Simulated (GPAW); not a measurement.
# Collinear magnetic orders of Fe4 on Au4 001 with GPAW, part 2 of 2

Does Fe4 on Au4 001 prefer parallel or opposed moments, or none?

GPAW 26.7.0; PBE; plane waves with GPAW's PAW setups, scalar-relativistic.

So far. Step 2 (Order 1, typed as ferro ++++): After 54 cycles the largest moment stands at 2.96 μB.

**3. Start 2: ferri +++-**

An opposed order shows whether the pairs that it reverses prefer unlike signs.

File order2.py:

```python
import json
import numpy as np
from ase import Atoms
from ase.parallel import paropen, parprint
from gpaw import GPAW

atoms = Atoms(['Au', 'Au', 'Au', 'Au', 'Fe', 'Fe', 'Fe', 'Fe'],
    cell=[[2.883581, 0.0, 0.0],
         [0.0, 2.883581, 0.0],
         [0.0, 0.0, 24.105772]],
    scaled_positions=[[0.0, 0.0, 0.248903],
         [0.5, 0.5, 0.333517],
         [0.0, 0.0, 0.41813],
         [0.5, 0.5, 0.502744],
         [0.0, 0.0, 0.574486],
         [0.5, 0.5, 0.633356],
         [0.0, 0.0, 0.692227],
         [0.5, 0.5, 0.751097]],
    pbc=True,
    magmoms=[0.0, 0.0, 0.0, 0.0, 2.6, 2.6, 2.6, -2.6])
atoms.calc = GPAW(mode={'name': 'pw', 'ecut': 450},
    xc='PBE',
    kpts={'size': (18, 18, 1), 'gamma': True},
    occupations={'name': 'fermi-dirac', 'width': 0.05},
    convergence={'density': 1e-05, 'energy': 1e-05},
    maxiter=200,
    mixer={'name': 'pulay', 'beta': 0.03, 'nmaxold': 8, 'weight': 100},
    symmetry={'tolerance': 1e-4},
    txt='order2.txt')
e = atoms.get_potential_energy(force_consistent=True)
res = {'free_energy': e, 'energy_sigma0': atoms.get_potential_energy(), 'fermi_energy': atoms.calc.get_fermi_level()}
res['moments'] = atoms.get_magnetic_moments().tolist()
res['total'] = atoms.get_magnetic_moment()
parprint('site moments (muB):', np.round(res['moments'], 3))
parprint(f"total moment: {res['total']:.3f} muB")
parprint(f'free energy: {e:.6f} eV')
atoms.calc.write('order2.gpw')
with paropen('results.json', 'w') as f:
    json.dump(res, f)
```

Started as:

```console
> OMP_NUM_THREADS=1 mpirun -n 4 gpaw python order2.py > order2.log
```

Numbers of over 12 decimals in the logs are rounded to 6 here.

The log of the run:

```text
site moments (muB): [ 3.000e-03  4.000e-03  1.000e-03  7.700e-02  2.724e+00  2.489e+00
  2.161e+00 -2.500e+00]
total moment: 4.833 muB
free energy: -45.868334 eV

--- order2.txt ---
Input parameters:
  mode=PW(ecut=450),
  convergence={'density': 1e-05, 'energy': 1e-05},
  kpts=MonkhorstPack(size=(18, 18, 1), gamma=True),
  maxiter=200,
  mixer=Pulay(name='pulay', nmaxold=8, beta=0.03, weight=100, sigma=0.015, g_ss=None),
  occupations=Occupations(name='fermi-dirac', width=0.05),
  symmetry=Symmetry(tolerance=0.0001),
  xc=XC(name='PBE')

Diagonalizing LCAO Hamiltonian
Converting LCAO to pw mode
   .------.
  /|      |
 * |      |
 | |      |
 | |      |
 | |      |
 | |      |
 | |      |
 | | Fe   |
 | |      |
 | |      |
 Fe|      |
 | | Fe   |
 | |      |
 | |      |
 Fe|      |
 | | Au   |
 | |      |
 | |      |
 Au|      |
 | |      |
 | | Au   |
 | |      |
 | |      |
 | |      |
 Au|      |
 | |      |
 | |      |
 | |      |
 | |      |
 | .------.
 |/      /
 *------*

Atoms  # Å, Bohr magnetons
|   | symbol |        x |        y |         z |    initial magnetic moments |
|---|--------|----------|----------|-----------|-----------------------------|
| 0 |     Au | 0.000000 | 0.000000 |  5.999999 | ( 0.0000,  0.0000,  0.0000) |
| 1 |     Au | 1.441790 | 1.441790 |  8.039685 | ( 0.0000,  0.0000,  0.0000) |
| 2 |     Au | 0.000000 | 0.000000 | 10.079346 | ( 0.0000,  0.0000,  0.0000) |
| 3 |     Au | 1.441790 | 1.441790 | 12.119032 | ( 0.0000,  0.0000,  0.0000) |
| 4 |     Fe | 0.000000 | 0.000000 | 13.848429 | ( 0.0000,  0.0000,  2.6000) |
| 5 |     Fe | 1.441790 | 1.441790 | 15.267535 | ( 0.0000,  0.0000,  2.6000) |
| 6 |     Fe | 0.000000 | 0.000000 | 16.686666 | ( 0.0000,  0.0000,  2.6000) |
| 7 |     Fe | 1.441790 | 1.441790 | 18.105773 | ( 0.0000,  0.0000, -2.6000) |

Unit cell  # Å
| periodic |        x |        y |         z |   lengths |    angles |
|----------|----------|----------|-----------|-----------|-----------|
|      yes | 2.883581 | 0.000000 |  0.000000 |  2.883581 | 90.000000 |
|      yes | 0.000000 | 2.883581 |  0.000000 |  2.883581 | 90.000000 |
|      yes | 0.000000 | 0.000000 | 24.105772 | 24.105772 | 90.000000 |

Number of symmetries: 8

BZ-sampling:
  Number of BZ points: 324
  Number of IBZ points: 55

  Monkhorst-Pack size: [18, 18, 1]
  Monkhorst-Pack shift: [0.027778, 0.027778, 0.0]

Plane wave coefficients: 4379
Cutoff: 450.000000 eV

Spin-components: 2 (collinear spins)
Bands:           53
Projectors:      48
Spin-degeneracy: 1
Datatype:        complex128

Parallelization:
  kpt:    4
  domain: 1
  band:   1

Density:
  Valence electrons: 76.0
  Components: 2
  Grid points: [ 15  15 120]
  Charge: 0.0  # |e|

Potential:
  Grid points: [ 15  15 120]

[... setups left out ...]
Reference energy: -2204870.902837  # eV

eigensolver:
  PPCG
  Converge bands: occupied
  niter=2

density mixing:
  Pulay-Mixer
  Linear mixing parameters: 0.03
  Old densities: 8
  Fourier metric: weight=100, sigma=0.015

occupation numbers:
  Fermi-Dirac:
    width: 0.0500  # eV

poisson solver:
  ecut: 3600.000000  # eV

xc functional:
  name: PBE with 2 nearest neighbor stencil

convergence criteria:
- Maximum integral of absolute [dens]ity change: 1e-05 electrons / valence electron
- Maximum [total energy] change in last 3 cyles: 1e-05 eV / valence electron
- Maximum integral of absolute [eigenst]ate change: 4e-08 eV^2 / valence electron
maximum number of iterations: 200

SCF iterations
|iter     |      energy | eigst |  dens |  magmom |
|---------|-------------|-------|-------|---------|
|iter:   1|       0s |  -99.378716 | +0.21 |       |  +5.2049|
|iter:   2|      11s | -331.245040 | +2.01 | -0.29 |  +5.0653|
|iter:   3|      22s |  -53.973105 | +1.04 | -0.18 |  +5.0438|
|iter:   4|      33s |  -49.476665 | +0.76 | -0.72 |  +5.0098|
|iter:   5|      43s |  -47.235002 | -0.46 | -0.90 |  +4.9857|
|iter:   6|      54s |  -46.759398 | -1.70 | -1.09 |  +4.9819|
|iter:   7|      65s |  -46.040380 | -1.48 | -1.13 |  +4.9525|
|iter:   8|      76s |  -45.904776 | -2.47 | -1.21 |  +4.9447|
|iter:   9|      87s |  -45.727987 | -2.15 | -1.25 |  +4.9255|
|iter:  10|      98s |  -45.667672 | -2.46 | -1.41 |  +4.9065|
[... 46 iterations left out ...]
|iter:  57|     536s |  -45.833903c| -8.47c| -4.65 |  +4.8354|
|iter:  58|     541s |  -45.833903c| -8.70c| -4.66 |  +4.8353|
|iter:  59|     546s |  -45.833904c| -9.09c| -4.68 |  +4.8353|
|iter:  60|     551s |  -45.833903c| -9.20c| -4.69 |  +4.8353|
|iter:  61|     556s |  -45.833901c| -8.70c| -4.71 |  +4.8349|
|iter:  62|     561s |  -45.833899c| -8.69c| -4.78 |  +4.8344|
|iter:  63|     566s |  -45.833898c| -8.91c| -4.85 |  +4.8342|
|iter:  64|     571s |  -45.833896c| -8.73c| -4.88 |  +4.8338|
|iter:  65|     576s |  -45.833893c| -8.61c| -4.96 |  +4.8334|
|iter:  66|     581s |  -45.833890c| -8.46c| -5.02c|  +4.8329|

Converged in 66 steps
Energy contributions relative to reference atoms: (reference = -2204870.902837)

Energy contributions:
  Kinetic:           6.984012
  Coulomb:          -7.346750
  Zero:              1.115713
  External:          0.000000
  Xc:              -46.552422
  Entropy:          -0.068888
  Spinorbit:         0.000000
  ----------------------------
  Free energy:     -45.868334
  Extrapolated:    -45.833890

dipole moment: (-33.791407, -33.791407, 0.105728)  # |e|*Ang

Total magnetic moment: (0.000000, 0.000000, 4.832940)

Local magnetic moments
|        x |        y |         z |
|----------|----------|-----------|
| 0.000000 | 0.000000 |  0.003246 |  # Au   0
| 0.000000 | 0.000000 |  0.003509 |  # Au   1
| 0.000000 | 0.000000 |  0.001318 |  # Au   2
| 0.000000 | 0.000000 |  0.076789 |  # Au   3
| 0.000000 | 0.000000 |  2.724155 |  # Fe   4
| 0.000000 | 0.000000 |  2.488596 |  # Fe   5
| 0.000000 | 0.000000 |  2.161372 |  # Fe   6
| 0.000000 | 0.000000 | -2.499735 |  # Fe   7

Fermi level: 3.864
Eigenvalues  # (at kpt = [-0.000, -0.000, 0.000])
| band index |      eig [eV] | occ [0-1] |      eig [eV] | occ [0-1] |
|------------|---------------|-----------|---------------|-----------|
|          0 |        -5.784 |     1.000 |        -5.745 |     1.000 |
|        ... |               |           |               |           |
|         32 |         1.959 |     1.000 |         2.369 |     1.000 |
|         33 |         1.997 |     1.000 |         3.186 |     1.000 |
|         34 |         1.997 |     1.000 |         3.511 |     0.999 |
|         35 |         2.244 |     1.000 |         3.511 |     0.999 |
|         36 |         2.361 |     1.000 |         3.848 |     0.581 |
|         37 |         2.837 |     1.000 |         3.901 |     0.325 |
|         38 |         2.837 |     1.000 |         4.033 |     0.033 |
|         39 |         3.107 |     1.000 |         4.033 |     0.033 |
|         40 |         3.231 |     1.000 |         4.683 |     0.000 |
|         41 |         3.293 |     1.000 |         4.852 |     0.000 |
|         42 |         4.169 |     0.002 |         5.108 |     0.000 |
|         43 |         4.457 |     0.000 |         5.331 |     0.000 |
|         44 |         4.457 |     0.000 |         5.331 |     0.000 |
|         45 |         4.485 |     0.000 |         5.406 |     0.000 |
|         46 |         5.045 |     0.000 |         5.756 |     0.000 |
|        ... |               |           |               |           |
|         52 |        12.580 |     0.000 |        12.605 |     0.000 |

No gap
No difference between direct/indirect transitions
```

The job ended after 10 min (4 MPI ranks of Arm Neoverse V1, shared host; peak memory 1.3 GiB; 40 min of CPU time).

Spin moment in the augmentation sphere by atom:

```csv
atom,spin moment in the augmentation sphere (μB)
Au1,0.00
Au2,0.00
Au3,0.00
Au4,0.08
Fe5,2.72
Fe6,2.49
Fe7,2.16
Fe8,-2.50
```

Numbers from this step:

```yaml
magnetization: 4.833 μB
final_state: ferrimagnetic
```

It lies 139 meV a seeded atom over the first start, and its largest moment is 2.72 μB against 2.96 μB.

**4. Ranking**

These are free energies at a smearing of 0.05 eV, so its entropy term is in the differences. They are divided by the number of seeded atoms, so that cells of unlike size compare.

Orders:

```csv
start,final state,typed order kept,energy over the lowest (meV a seeded atom),largest site moment (μB),net moment (μB a primitive cell),mesh matched,CPU time (s)
ferro ++++,ferromagnetic,yes,0,2.96,10.95,yes,2098
ferri +++-,ferrimagnetic,yes,138.6,2.724,4.833,yes,2395
```

**5. Outcome**

```json
{"lowest state found": "ferromagnetic (typed ferro ++++)", "largest site moment": "2.96 μB", "next state": "ferrimagnetic, 139 meV a seeded atom higher"}
```

The lowest state found is ferromagnetic, reached from the start ferro ++++, with moments up to 2.96 μB. The next state costs 139 meV a seeded atom. Only 2 starts are shown; other collinear patterns, canted and longer-period orders are not.

[Logs and program files are shortened in this print: banners, set-up blocks, solver, clock and traceback lines can be left out without a mark of their own.]

[Logs are printed without paths, hosts, clocks, repeated set-up lines and the standing remarks that a program may print on its own settings, such as how far it seeks lower states.]

[Hosts, paths, dates, database ids (printed as entryN), source tags and the programs' standing remarks are cut or masked in the printed files.]

[Where a cell is said to come from a database of computed structures, the database is the Materials Project.]
